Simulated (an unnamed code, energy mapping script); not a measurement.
Records of electronic-structure calculations.

### TiClO monolayer: J from the energies of magnetic orders (strain along x -3 %)

The cell holds 12 atoms: 4 Ti, 4 Cl and 4 O. Cell: a = 6.557 Å, b = 3.790 Å, c = 20.139 Å, α = 90.0°, β = 90.0°, γ = 90.0°. It derives from TiClO. one layer cut from the bulk crystal, unrelaxed, 15 A of vacuum. Vacuum lies along c.

```
method                                                          : PBEsol with U = 2.1 eV on Ti d, ortho-atomic projectors (and 2 further levels or steps)
program                                                         : the unnamed code and energy mapping script 1
settings of one run                                             : cutoff 420 eV, 4×7×1 k-mesh, Fermi-Dirac occupations, smearing width 0.04 eV, collinear spin, starting moments 1 -1 1 -1 0 0 0 0 0 0 0 0 μB
notes                                                           : Level: PBEsol with U = 2.1 eV on Ti d, ortho-atomic projectors. Strain along x -3 %. The state is antiferromagnetic; only a few collinear orders were tried. Couplings are for E = −Σ J e·e over ordered pairs of unit vectors. In the fitted orders moments change by up to 7.9 % against the parallel run of the same cell, so the mapping is rough. With a near shell that the orders cannot separate, no temperature is given.
lowest order tried                                              : compensated +−+− in cell B
largest fitted value (a combination of shells), Ti–Ti at 3.28 Å : -15.3 meV
```

Of the orders tried, TiClO monolayer (strain along x -3 %) prefers the order “compensated +−+− in cell B” under PBEsol+U (2.1 eV), with 2 of 4 neighbours at 3.18 Å, 2 of 2 neighbours at 3.28 Å and 0 of 2 neighbours at 3.79 Å opposed. The largest fitted value is -15 meV, at 3.28 Å. It is a combination of shells that these orders cannot split, so neither its size nor its sign can be laid on that pair alone.

**TiClO monolayer: J from the energies of magnetic orders**

The cell holds 12 atoms: 4 Ti, 4 Cl and 4 O. Cell: a = 6.760 Å, b = 3.790 Å, c = 20.139 Å, α = 90.0°, β = 90.0°, γ = 90.0°. It derives from TiClO. one layer cut from the bulk crystal, unrelaxed, 15 A of vacuum. Vacuum lies along c.

```xyz
12
Lattice="6.7600 0.0000 0.0000 0.0000 3.7900 0.0000 0.0000 0.0000 20.1392" Properties=species:S:1:pos:R:3
Ti    0.0000    1.8950   11.0493
Ti    3.3800    1.8950   11.0493
Ti    1.6900    0.0000    9.0899
Ti    5.0700    0.0000    9.0899
Cl    1.6900    1.8950   12.6392
Cl    5.0700    1.8950   12.6392
O     1.6900    1.8950    9.5477
O     5.0700    1.8950    9.5477
O     0.0000    0.0000   10.5915
O     3.3800    0.0000   10.5915
Cl    0.0000    0.0000    7.5000
Cl    3.3800    0.0000    7.5000
```

```
method                                                          : PBEsol with U = 2.1 eV on Ti d, ortho-atomic projectors (and 2 further levels or steps)
program                                                         : the unnamed code and energy mapping script 1
settings of one run                                             : cutoff 420 eV, 4×7×1 k-mesh, Fermi-Dirac occupations, smearing width 0.04 eV, collinear spin, starting moments 1 -1 1 -1 0 0 0 0 0 0 0 0 μB
notes                                                           : Level: PBEsol with U = 2.1 eV on Ti d, ortho-atomic projectors. Strain along x +0 %. The state is antiferromagnetic; only a few collinear orders were tried. Couplings are for E = −Σ J e·e over ordered pairs of unit vectors. In the fitted orders moments change by up to 6.0 % against the parallel run of the same cell, so the mapping is rough. With a near shell that the orders cannot separate, no temperature is given.
lowest order tried                                              : compensated +−+− in cell B
largest fitted value (a combination of shells), Ti–Ti at 3.38 Å : -8.38 meV
```

Of the orders tried, TiClO monolayer prefers the order “compensated +−+− in cell B” under PBEsol+U (2.1 eV), with 2 of 4 neighbours at 3.21 Å, 2 of 2 neighbours at 3.38 Å and 0 of 2 neighbours at 3.79 Å opposed. The largest fitted value is -8.4 meV, at 3.38 Å. It is a combination of shells that these orders cannot split, so neither its size nor its sign can be laid on that pair alone.

Measured cost of this study's runs, whether or not they are used above (unnamed code, SCF, PBEsol+U, spin-polarised, TiClO, cutoff 420 eV), on shared hosts:

| atoms | k-mesh | hardware | runs | wall time |
| --- | --- | --- | --- | --- |
| 6 | 8×7×1 | 4 threads of Arm Neoverse V1 | 4 | 7.6 to 16 s each |
| 12 | 4×7×1 | 4 threads of Arm Neoverse V1 | 6 | 13 to 33 s each |
| 12 | 8×4×1 | 4 threads of Arm Neoverse V1 | 6 | 14 to 41 s each |
| 6 | 8×7×1 | 4 threads of Arm Neoverse V2 | 3 | 27 to 51 s each |

[Logs and program files are shortened in this print: banners, set-up blocks, solver, clock and traceback lines can be left out without a mark of their own.]

[Logs are printed without paths, hosts, clocks, repeated set-up lines and the standing remarks that a program may print on its own settings, such as how far it seeks lower states.]

[Hosts, paths, dates, database ids (printed as entryN), source tags and the programs' standing remarks are cut or masked in the printed files.]

[Where a cell is said to come from a database of computed structures, the database is the Materials Project.]
